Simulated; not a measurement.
# Lattice dynamics of SrMgBeAs2 (built on the sites of a database entry of SrMg2As2)

Wanted: phonon frequencies of SrMgBeAs2 (built on the sites of a database entry of SrMg2As2) and what follows from them.

Main program and level: unnamed code; DFT PBEsol, scalar-relativistic, plane waves, PAW.

The structure was built from a prototype and need not be the compound's stable phase.

## (1) Set-up

Symmetry: P3m1, No. 156, trigonal system. The conventional cell has a = 4.272 Å, b = 4.272 Å, c = 7.173 Å, α = 90.00°, β = 90.00°, γ = 120.00°. Sr has 6 As at 3.10 Å nearest. Nearest to Be lie 4 As at 2.59 to 2.63 Å. Nearest to Mg lie 4 As at 2.59 to 2.63 Å. Nearest to As lie 3 Be at 2.59 Å and 1 Mg at 2.63 Å and 3 Sr at 3.10 Å. As has 3 Mg at 2.59 Å and 1 Be at 2.63 Å and 3 Sr at 3.10 Å nearest. Farther neighbours are not listed.

## (2) Relaxation

The cell and atoms are relaxed, since residual forces and stress would shift the frequencies.

Contents of input.yaml:

```yaml
crystal:
  lattice:
    - [4.27245, 0.0, 0.0]
    - [-2.13622, 3.70005, 0.0]
    - [0.0, 0.0, 7.17305]
  atoms:
    - { symbol: Sr, position: [0.0, 0.0, 0.0] }
    - { symbol: Be, position: [0.66666667, 0.33333333, 0.37093538] }
    - { symbol: Mg, position: [0.33333333, 0.66666667, 0.62906462] }
    - { symbol: As, position: [0.33333333, 0.66666667, 0.26262806] }
    - { symbol: As, position: [0.66666667, 0.33333333, 0.73737194] }
kpoints:
  mp_grid: { grid: [6, 6, 4] }
hamiltonian:
  xc: pbesol
scf:
  occupations: { method: gaussian, width: 0.02 }
output:
  forces: true
  stress: true
  eigenvalues: true
relax:
  adjacent_minimum: "off"
  f_tol: 0.005
  max_steps: 80
  cell: { stress_tol: 0.05 }
```

Launch:

```bash
> dft run input.yaml --threads 8 --pin off --max-ram 14336MiB --backend cpu --events-out ev --progress --plain --runs-dir out
```

Numbers of over 12 decimals in the logs are rounded to 6 here.

Log:

```text
Engine: dft, x86_64-unknown-linux-gnu
Pseudopotentials: kind: paw
Pseudopotential: Sr, paw, valence charge 10, recommended cutoff 420 eV (normal), Sr.paw
Pseudopotential: Be, paw, valence charge 2, recommended cutoff 420 eV (normal), Be.paw
Pseudopotential: Mg, paw, valence charge 10, recommended cutoff 420 eV (normal), Mg.paw
Pseudopotential: As, paw, valence charge 15, recommended cutoff 420 eV (normal), As.paw
Functional definition: PBEsol
  exchange = pbesol_x
  correlation = pbesol_c
Crystal: 5 atoms, lattice volume = 113.394 Å³
Basis set: ecut = 420 eV, 2225 PW (Γ), exchange–correlation on 60×60×96 points (8 copies of the dense FFT grid, shifted against one another)
Bands: 32, of which v1, the nominal top of the filled ones, is band 26 counted from 1 (25 counted from 0)
Symmetry: 6 space group operations
Space group: P3m1 (ITA 156), of the structure as read, at distance tolerance 4.8e-5 Å
k-points: 24 of 144 (time reversal used)
Non-local potential: Sr, projectors of the file, l = 0: 3, l = 1: 2, l = 2: 2
Non-local potential: Be, projectors of the file, l = 0: 2, l = 1: 2, l = 2: 1
Non-local potential: Mg, projectors of the file, l = 0: 3, l = 1: 2, l = 2: 1
Non-local potential: As, projectors of the file, l = 0: 2, l = 1: 2, l = 2: 3, l = 3: 1
PAW form: soft (Blöchl's): semilocal exchange-correlation on the pseudo side does not see the compensation charge
PAW frozen core: Sr, regenerated for the run's functional, and the local potential with it (the file was generated under x = pbe(κ = 0.804, μ = 0.219515), c = pbe(β = 0.066725))
PAW frozen core: Be, regenerated for the run's functional, and the local potential with it (the file was generated under x = pbe(κ = 0.804, μ = 0.219515), c = pbe(β = 0.066725))
PAW frozen core: Mg, regenerated for the run's functional, and the local potential with it (the file was generated under x = pbe(κ = 0.804, μ = 0.219515), c = pbe(β = 0.066725))
PAW frozen core: As, regenerated for the run's functional, and the local potential with it (the file was generated under x = pbe(κ = 0.804, μ = 0.219515), c = pbe(β = 0.066725))
PAW one-centre angular grid: Sr, 110 points (default); XC on 64 Gauss nodes
PAW one-centre angular grid: Be, 110 points (default); XC on 64 Gauss nodes
PAW one-centre angular grid: Mg, 110 points (default); XC on 64 Gauss nodes
PAW one-centre angular grid: As, 590 points (default); XC on 64 Gauss nodes
Initial density: superposition of atomic densities (neutral atoms: chi_scale 0, normalization atom), corrected by the library's trained network
Initial wavefunctions: pseudopotential atomic-orbital guess
Functional: x = pbesol(κ = 0.804, μ = 0.123457), c = pbesol(β = 0.046)
SCF iter   1: F=—  HF=-15124.028264 eV  |F-HF|=—  |Δ(HF+E_count)|=         —  Δρ=2.32e-3  dr2=8.32e-3  ethr=1.77e-3  ⟨swp⟩=10.6  Hψ=4002  notcnv=0
preconditioner: auto → Resta (q_TF=auto, 2.396 Å⁻¹)  ε∞=4.3  [insulator: Δε(μ)=1.063 eV  Ē_g=7.668 eV  σ=0.020 eV  W_gap=1.00  n_scr=22 (ndim 8)  ℏωp=13.9 eV  f_vac=0.016  D(μ)=0.00/eV (n_scr^D=0)  ε∞_Penn≈4.3]
SCF iter   2: F=—  HF=-15124.027455 eV  |F-HF|=—  |Δ(HF+E_count)|=   8.09e-4  Δρ=1.31e-3  dr2=2.77e-3  ethr=1.60e-5  ⟨swp⟩=2.2  Hψ=1606  notcnv=0  defer=30
SCF iter   3: F=—  HF=-15124.027260 eV  |F-HF|=—  |Δ(HF+E_count)|=   1.95e-4  Δρ=4.50e-4  dr2=3.82e-4  ethr=5.34e-6  ⟨swp⟩=2.6  Hψ=1387  notcnv=0  defer=30
SCF iter   4: F=—  HF=-15124.027226 eV  |F-HF|=—  |Δ(HF+E_count)|=   3.48e-5  Δρ=1.28e-4  dr2=2.84e-5  ethr=7.35e-7  ⟨swp⟩=2.0  Hψ=1241  notcnv=0  defer=30
SCF iter   5: F=—  HF=-15124.027236 eV  |F-HF|=—  |Δ(HF+E_count)|=   1.07e-5  Δρ=4.44e-5  dr2=3.67e-6  ethr=5.46e-8  ⟨swp⟩=3.0  Hψ=1271  notcnv=0  defer=30
SCF iter   6: F=—  HF=-15124.027238 eV  |F-HF|=—  |Δ(HF+E_count)|=   2.17e-6  Δρ=1.10e-5  dr2=2.03e-7  ethr=7.07e-9  ⟨swp⟩=2.0  Hψ=939  notcnv=0  defer=30
SCF iter   7: F=-15124.027239 eV  HF=-15124.027239 eV  |F-HF|=3.87e-9  |Δ(HF+E_count)|=   1.68e-7  Δρ=2.77e-6  dr2=1.35e-8  ethr=1.92e-10  ⟨swp⟩=9.9  Hψ=3589  notcnv=0
SCF 1 converged in 7 iterations: F = -15124.027239 eV  dr2 = 1.35e-8
  greatest PAW one-centre occupation: 1.000 electrons in one spin orbital (limit 2), on the Mg atom at site 2 (counted from 0), in its partial waves of l = 0
relax step   1: F+E_penalty+E_count = -15124.02723854 eV  Δ(F+E_penalty+E_count) = +0.000e0 eV  max|allowed force component| = 5.586e-1 eV/Å  Δτ_max = 0.0000 Å  P = -2.516 GPa  Ω = 113.394 Å³  (7 SCF iters, dr2 threshold 1.00e-7 eV, accepted)
Crystal: 5 atoms, lattice volume = 107.832 Å³
Basis set: ecut = 420 eV, 2059 PW (Γ), exchange–correlation on 60×60×96 points (8 copies of the dense FFT grid, shifted against one another)
Initial density: handed on by an earlier stage of this run
Initial wavefunctions: those handed on with the density
iter 1 solved again at ethr=1.37e-4 eV; its pass at ethr=3.10e-3 eV (dr2=7.11e-2 eV) is discarded
SCF iter   1: F=—  HF=-15124.116555 eV  |F-HF|=—  |Δ(HF+E_count)|=         —  Δρ=7.36e-3  dr2=7.07e-2  ethr=1.37e-4  ⟨swp⟩=2.0  Hψ=4635  notcnv=0
preconditioner: auto → Resta (q_TF=auto, 2.416 Å⁻¹)  ε∞=4.3  [insulator: Δε(μ)=0.913 eV  Ē_g=7.909 eV  σ=0.020 eV  W_gap=1.00  n_scr=22 (ndim 8)  ℏωp=14.3 eV  f_vac=0.004  D(μ)=0.00/eV (n_scr^D=0)  ε∞_Penn≈4.3]
SCF iter   2: F=—  HF=-15124.103118 eV  |F-HF|=—  |Δ(HF+E_count)|=   1.34e-2  Δρ=3.84e-3  dr2=1.47e-2  ethr=1.36e-4  ⟨swp⟩=3.0  Hψ=1050  notcnv=0
SCF iter   3: F=—  HF=-15124.100451 eV  |F-HF|=—  |Δ(HF+E_count)|=   2.67e-3  Δρ=6.60e-4  dr2=6.19e-4  ethr=2.83e-5  ⟨swp⟩=3.9  Hψ=1555  notcnv=0
SCF iter   4: F=—  HF=-15124.100517 eV  |F-HF|=—  |Δ(HF+E_count)|=   6.64e-5  Δρ=1.80e-4  dr2=7.19e-5  ethr=1.19e-6  ⟨swp⟩=2.9  Hψ=1375  notcnv=0
SCF iter   5: F=—  HF=-15124.100507 eV  |F-HF|=—  |Δ(HF+E_count)|=   1.01e-5  Δρ=7.06e-5  dr2=1.09e-5  ethr=1.38e-7  ⟨swp⟩=2.0  Hψ=1274  notcnv=0
SCF iter   6: F=—  HF=-15124.100500 eV  |F-HF|=—  |Δ(HF+E_count)|=   6.62e-6  Δρ=3.27e-5  dr2=1.34e-6  ethr=2.10e-8  ⟨swp⟩=2.0  Hψ=1272  notcnv=0
SCF iter   7: F=-15124.100501 eV  HF=-15124.100501 eV  |F-HF|=7.83e-8  |Δ(HF+E_count)|=   1.08e-6  Δρ=7.61e-6  dr2=7.26e-8  ethr=9.62e-10  ⟨swp⟩=7.2  Hψ=3808  notcnv=0
SCF 2 converged in 7 iterations: F = -15124.100501 eV  dr2 = 7.26e-8
relax step   2: F+E_penalty+E_count = -15124.10050146 eV  Δ(F+E_penalty+E_count) = -7.326e-2 eV  max|allowed force component| = 3.667e-1 eV/Å  Δτ_max = 0.1108 Å  P = +0.859 GPa  Ω = 107.832 Å³  energy of the carried Pulay correction = +4.290e-4 eV  (7 SCF iters, dr2 threshold 5.00e-7 eV, accepted)
Crystal: 5 atoms, lattice volume = 109.083 Å³
Basis set: ecut = 420 eV, 2069 PW (Γ), exchange–correlation on 60×60×96 points (8 copies of the dense FFT grid, shifted against one another)
iter 1 solved again at ethr=3.06e-5 eV; its pass at ethr=3.10e-3 eV (dr2=1.59e-2 eV) is discarded
SCF iter   1: F=—  HF=-15124.127277 eV  |F-HF|=—  |Δ(HF+E_count)|=         —  Δρ=3.04e-3  dr2=1.61e-2  ethr=3.06e-5  ⟨swp⟩=2.8  Hψ=4878  notcnv=0
preconditioner: auto → Resta (q_TF=auto, 2.411 Å⁻¹)  ε∞=4.3  [insulator: Δε(μ)=0.987 eV  Ē_g=7.839 eV  σ=0.020 eV  W_gap=1.00  n_scr=22 (ndim 8)  ℏωp=14.2 eV  f_vac=0.011  D(μ)=0.00/eV (n_scr^D=0)  ε∞_Penn≈4.3]
SCF iter   2: F=—  HF=-15124.124309 eV  |F-HF|=—  |Δ(HF+E_count)|=   2.97e-3  Δρ=1.52e-3  dr2=2.55e-3  ethr=3.06e-5  ⟨swp⟩=3.0  Hψ=1075  notcnv=0
SCF iter   3: F=—  HF=-15124.123834 eV  |F-HF|=—  |Δ(HF+E_count)|=   4.75e-4  Δρ=3.08e-4  dr2=1.11e-4  ethr=4.90e-6  ⟨swp⟩=2.7  Hψ=1321  notcnv=0
SCF iter   4: F=—  HF=-15124.123876 eV  |F-HF|=—  |Δ(HF+E_count)|=   4.13e-5  Δρ=8.49e-5  dr2=1.32e-5  ethr=2.13e-7  ⟨swp⟩=2.0  Hψ=1337  notcnv=0
SCF iter   5: F=—  HF=-15124.123872 eV  |F-HF|=—  |Δ(HF+E_count)|=   3.21e-6  Δρ=4.16e-5  dr2=3.47e-6  ethr=2.55e-8  ⟨swp⟩=2.0  Hψ=1273  notcnv=0
SCF iter   6: F=-15124.123873 eV  HF=-15124.123873 eV  |F-HF|=1.19e-7  |Δ(HF+E_count)|=   5.51e-7  Δρ=1.09e-5  dr2=2.07e-7  ethr=9.62e-10  ⟨swp⟩=4.7  Hψ=3705  notcnv=0
SCF 3 converged in 6 iterations: F = -15124.123873 eV  dr2 = 2.07e-7
relax step   3: F+E_penalty+E_count = -15124.12387308 eV  Δ(F+E_penalty+E_count) = -2.337e-2 eV  max|allowed force component| = 7.318e-2 eV/Å  Δτ_max = 0.0483 Å  P = -0.125 GPa  Ω = 109.083 Å³  energy of the carried Pulay correction = +3.306e-4 eV  (6 SCF iters, dr2 threshold 5.00e-7 eV, accepted)
[...]
relax step   4: F+E_penalty+E_count = -15124.12453444 eV  Δ(F+E_penalty+E_count) = -6.614e-4 eV  max|allowed force component| = 1.921e-2 eV/Å  Δτ_max = 0.0082 Å  P = -0.006 GPa  Ω = 108.944 Å³  energy of the carried Pulay correction = +3.415e-4 eV  (4 SCF iters, dr2 threshold 3.35e-7 eV, accepted)
[...]
relax step   5: F+E_penalty+E_count = -15124.12462298 eV  Δ(F+E_penalty+E_count) = -8.854e-5 eV  max|allowed force component| = 6.575e-3 eV/Å  Δτ_max = 0.0038 Å  P = +0.014 GPa  Ω = 108.931 Å³  energy of the carried Pulay correction = +3.425e-4 eV  (5 SCF iters, dr2 threshold 2.31e-8 eV, accepted)
[...]
relax step   6: F+E_penalty+E_count = -15124.12462899 eV  Δ(F+E_penalty+E_count) = -6.009e-6 eV  max|allowed force component| = 5.896e-3 eV/Å  Δτ_max = 0.0019 Å  P = +0.001 GPa  Ω = 108.957 Å³  energy of the carried Pulay correction = +3.405e-4 eV  (5 SCF iters, dr2 threshold 2.70e-9 eV, accepted)
[...]
relax step   7: F+E_penalty+E_count = -15124.12463516 eV  Δ(F+E_penalty+E_count) = -6.165e-6 eV  max|allowed force component| = 2.087e-4 eV/Å  Δτ_max = 0.0008 Å  P = -0.000 GPa  Ω = 108.955 Å³  energy of the carried Pulay correction = +3.406e-4 eV  (4 SCF iters, dr2 threshold 2.17e-9 eV, accepted)
Initial wavefunctions: pseudopotential atomic-orbital guess (no wavefunctions were taken with the density)
iter 1 solved again at ethr=1.04e-6 eV; its pass at ethr=3.10e-3 eV (dr2=5.42e-4 eV) is discarded
SCF iter   1: F=—  HF=-15124.124303 eV  |F-HF|=—  |Δ(HF+E_count)|=         —  Δρ=1.92e-5  dr2=8.45e-8  ethr=1.04e-6  ⟨swp⟩=3.2  Hψ=6022  notcnv=0
eigensolver tolerance schedule: the retry pair's looser diagonalisation over-reported the residual by 6408.15 of it (diagonalisation noise at an unbounded share of the residual, at the tolerance the schedule requests for it); recorded, not acted on — ethr = c·dr2/N_el stays at c = 1.0e-1
SCF iter   2: F=—  HF=-15124.124330 eV  |F-HF|=—  |Δ(HF+E_count)|=   2.67e-5  Δρ=1.21e-5  dr2=7.04e-8  ethr=1.63e-10  ⟨swp⟩=4.2  Hψ=2284  notcnv=0
SCF iter   3: F=—  HF=-15124.124330 eV  |F-HF|=—  |Δ(HF+E_count)|=   2.38e-8  Δρ=5.13e-6  dr2=9.69e-9  ethr=1.35e-10  ⟨swp⟩=2.0  Hψ=958  notcnv=0
SCF iter   4: F=—  HF=-15124.124330 eV  |F-HF|=—  |Δ(HF+E_count)|=   2.18e-9  Δρ=7.50e-7  dr2=4.32e-10  ethr=1.86e-11  ⟨swp⟩=2.0  Hψ=1267  notcnv=0
SCF iter   5: F=-15124.124330 eV  HF=-15124.124330 eV  |F-HF|=1.64e-11  |Δ(HF+E_count)|=  1.16e-10  Δρ=1.20e-7  dr2=2.73e-11  ethr=1.00e-12  ⟨swp⟩=3.6  Hψ=3390  notcnv=0
SCF 8 converged in 5 iterations: F = -15124.124330 eV  dr2 = 2.73e-11
relax step   8: F+E_penalty+E_count = -15124.12432990 eV  Δ(F+E_penalty+E_count) = +3.053e-4 eV  max|allowed force component| = 2.053e-4 eV/Å  Δτ_max = 0.0000 Å  P = -0.002 GPa  Ω = 108.955 Å³  stress off target by 2.31e-3 GPa  SCF on the basis re-selected at this cell (its energy is not comparable with the rows above)  (5 SCF iters)
basis re-selected at this cell: Δ(F+E_penalty+E_count) = +3.053e-4 eV, ΔP = -0.002 GPa vs the last step (what re-selecting the basis moved, of the pressure what is left beyond the Pulay correction that the steps carried, after the strain that the cell walked since its last selection, with what the two solves' SCF thresholds leave and, on support functions, any second-order correction that the steps lacked; it is no m [...]
SCF converged after 5 iterations
Free energy (F): -15124.124330 eV
Harris-Foulkes:  -15124.124330 eV  (|F-HF|=1.64e-11)
Internal energy: -15124.124330 eV  (E = F + TS)
E sigma→0 (E₀):  -15124.124330 eV
Fermi energy:    8.321125 eV
--- Per-component energies (eV) ---
  E_band       = -919.932958
  E_kinetic    = 548.522757
  E_local      = -6299.967119  (includes V_loc(G=0)·N_el)
  E_nonlocal   = -1033.161061
  E_hartree    = 2925.723898
  E_xc         = -378.291126
  E_vxc        = -379.489639  (∫ρ·V_xc dr)
  E_paw        = -6568.751292  (= ΣΔE_a)
  E_vpaw       = 392.714127  (= ΣTr[D̂ρ^β])
  E_aug_tail   = 0.000010  (compensation charges beyond the density's cutoff)
  E_ewald      = -4320.335995
  E_core_change = 2.135598  (= ΣΔE_core)
  E_smearing   = -0.000000  (= −TS)
  E_closure    = -0.000000  (closes the sum)
  Σ components = -15124.124330   (vs F -15124.124330, Δ=0.00e0)
--- Forces (eV/Å), atoms counted from 1 ---
  atom   1  Sr     0.00000000     0.00000000    -0.00020476
  atom   2  Be     0.00000000     0.00000000     0.00002920
  atom   3  Mg    -0.00000000    -0.00000000     0.00005514
  atom   4  As    -0.00000000     0.00000000     0.00008903
  atom   5  As     0.00000000    -0.00000000     0.00003400
  max |Σ_I F_I| component: 2.61e-6 eV/Å
--- Stress (GPa, compression-positive) ---
       -0.002307       0.000000       0.000000
        0.000000      -0.002307      -0.000000
        0.000000      -0.000000      -0.001788
  P = ⅓ Tr σ = -0.0021 GPa (-0.021 kbar)
--- Band table (eV; the first three rows and the last of 24) ---
  k-point 0: bands = [... 22 lower, 6.5831, 7.6110, 7.8286, 7.8286, 9.3285, 9.9151, 10.5196, 10.8087, ... 2 higher]
  k-point 1: bands = [... 22 lower, 6.7062, 6.7062, 7.5656, 7.5656, 9.5700, 10.3647, 10.9152, 10.9152, ... 2 higher]
  k-point 2: bands = [... 22 lower, 6.9714, 6.9714, 7.1812, 7.1812, 9.5960, 10.4616, 10.8662, 10.8662, ... 2 higher]
  k-point 23: bands = [... 22 lower, 4.5359, 5.2772, 5.9681, 6.2768, 10.1566, 10.4306, 12.0982, 12.5742, ... 2 higher]
--- Relaxed structure (7 steps of the walk, 7 accepted, 1 SCFs on fresh bases) ---
  F+E_penalty+E_count = -15124.12432990 eV   max|allowed force component| = 2.053e-4 eV/Å   (the final SCF, on the basis selected at the relaxed cell)
  cell:  # Å, volume = 108.9549 Å³
    - [4.190959, -2.8316908709907876e-6, 2.8053501972466084e-18]
    - [-2.095477, 3.629479, -2.8053480085342945e-18]
    - [4.709922883899682e-18, -2.7192752448818816e-18, 7.162907]
  atoms:
    - { symbol: Sr, position: [-1.5763556213941637e-19, 1.5763519318160087e-19, 0.00439439] }
    - { symbol: Be, position: [0.666667, 0.333333, 0.380578] }
    - { symbol: Mg, position: [0.333333, 0.666667, 0.621298] }
    - { symbol: As, position: [0.333333, 0.666667, 0.268369] }
    - { symbol: As, position: [0.666667, 0.333333, 0.725360] }
```

The job ended after 8 s (8 threads of Intel Xeon Platinum 8375C at 2.90GHz (Ice Lake), shared host; peak memory 0.62 GiB).

Relaxation path:

```tsv
step	energy less that of the first step (eV)	largest force component (eV/Å)	pressure (GPa)	volume (Å³)
1	0.0000	0.5586	-2.52	113.39
2	-0.0733	0.3667	0.86	107.83
3	-0.0966	0.0732	-0.12	109.08
4	-0.0973	0.0192	-0.01	108.94
5	-0.0974	0.0066	0.01	108.93
6	-0.0974	0.0059	0.00	108.96
7	-0.0974	0.0002	0.00	108.95
8*	-0.0971	0.0002	0.00	108.95
```

Relaxation steps marked * repeat the geometry before them on a plane-wave basis chosen anew for their cell, so energy and pressure can jump there.

The run keeps the 6 symmetry operations that it works with, so distortions that break them were not tested.

```tsv
conventional cell, symmetrised	before	after	change
a (Å)	4.272	4.191	-1.9 %
b (Å)	4.272	4.191	-1.9 %
c (Å)	7.173	7.163	-0.1 %
volume (Å³/atom)	22.68	21.79	-3.9 %
```

The atoms that moved most (Å, as changes of fractional coordinates times the final cell):

```tsv
atom	dx	dy	dz	length
As5	0.000	0.000	-0.086	0.086
Be2	0.000	0.000	0.069	0.069
Mg3	0.000	0.000	-0.056	0.056
As4	0.000	0.000	0.041	0.041
Sr1	0.000	0.000	0.031	0.031
```

The relaxed structure:

```cif
data_structure
_symmetry_space_group_name_H-M 'P 1'
_symmetry_Int_Tables_number 1
_cell_length_a 4.1910
_cell_length_b 4.1910
_cell_length_c 7.1629
_cell_angle_alpha 90.000
_cell_angle_beta 90.000
_cell_angle_gamma 120.000
_cell_volume 108.95
loop_
_atom_site_label
_atom_site_type_symbol
_atom_site_fract_x
_atom_site_fract_y
_atom_site_fract_z
_atom_site_occupancy
Sr1 Sr 0.00000 0.00000 0.00439 1
Be2 Be 0.66667 0.33333 0.38058 1
Mg3 Mg 0.33333 0.66667 0.62130 1
As4 As 0.33333 0.66667 0.26837 1
As5 As 0.66667 0.33333 0.72536 1
```

Numbers from this step:

- pressure: -0.002134 GPa
- gap on the k-mesh: 0.9852 eV
- volume per atom: 21.79 Å³
- direct gap on mesh: 1.500 eV

In this step the volume went from 22.68 to 21.79 Å³/atom.

## (3) Tight relaxation

Phonons need a cell at rest on their own settings, so the relaxation is repeated with tight tolerances on forces and stress, using the mesh and the filling of the phonon run that follows.

Contents of input.yaml:

```yaml
crystal:
  lattice:
    - [4.1909592566, -2.8317e-06, 0.0]
    - [-2.095477176, 3.6294785983, 0.0]
    - [0.0, 0.0, 7.1629069033]
  atoms:
    - { symbol: Sr, position: [0.0, 0.0, 0.0043943886] }
    - { symbol: Be, position: [0.6666666667, 0.3333333333, 0.3805782138] }
    - { symbol: Mg, position: [0.3333333333, 0.6666666667, 0.6212977476] }
    - { symbol: As, position: [0.3333333333, 0.6666666667, 0.268369419] }
    - { symbol: As, position: [0.6666666667, 0.3333333333, 0.725360231] }
kpoints:
  mp_grid: { grid: [6, 6, 4] }
hamiltonian:
  xc: pbesol
scf:
  occupations: { method: fixed }
output:
  forces: true
  stress: true
  eigenvalues: true
relax:
  adjacent_minimum: "off"
  f_tol: 0.001
  max_steps: 60
  cell: { stress_tol: 0.01 }
```

Log:

```text
[...]
Crystal: 5 atoms, lattice volume = 108.955 Å³
Basis set: ecut = 420 eV, 2057 PW (Γ), exchange–correlation on 60×60×96 points (8 copies of the dense FFT grid, shifted against one another)
Bands: 32, of which v1, the nominal top of the filled ones, is band 26 counted from 1 (25 counted from 0)
Symmetry: 6 space group operations
[...]
k-points: 24 of 144 (time reversal used)
[...]
cell:  # Å, volume = 108.9549 Å³
    - [4.190959, -2.8316860653398064e-6, 0.0]
    - [-2.095477, 3.629479, 0.0]
    - [0.0, 0.0, 7.1629069033]
  atoms:
    - { symbol: Sr, position: [0.0, 0.0, 0.00439439] }
    - { symbol: Be, position: [0.666667, 0.333333, 0.3805782138] }
    - { symbol: Mg, position: [0.333333, 0.666667, 0.6212977476] }
    - { symbol: As, position: [0.333333, 0.666667, 0.268369419] }
    - { symbol: As, position: [0.666667, 0.333333, 0.725360231] }
[key lines of the parts left out:]
SCF converged after 7 iterations
Free energy (F): -15124.124330 eV
Fermi energy:    7.828622 eV
P = ⅓ Tr σ = -0.0021 GPa (-0.021 kbar)
```

It took 2.2 s on 8 threads; peak memory 0.58 GiB.

Little changed from the start: no atom moved by 0.005 Å and no cell edge by 0.1 %.

The largest force component left is 0.20 meV/Å and the pressure is -0.002 GPa, within the tolerances set. The cell now holds 21.79 Å³/atom.

(Part 1 of 3 ends here.)

[Logs are printed without paths, hosts, clocks, repeated set-up lines and the standing remarks that a program may print on its own settings, such as how far it seeks lower states.]

[Hosts, paths, dates, database ids (printed as entryN), source tags and the programs' standing remarks are cut or masked in the printed files.]
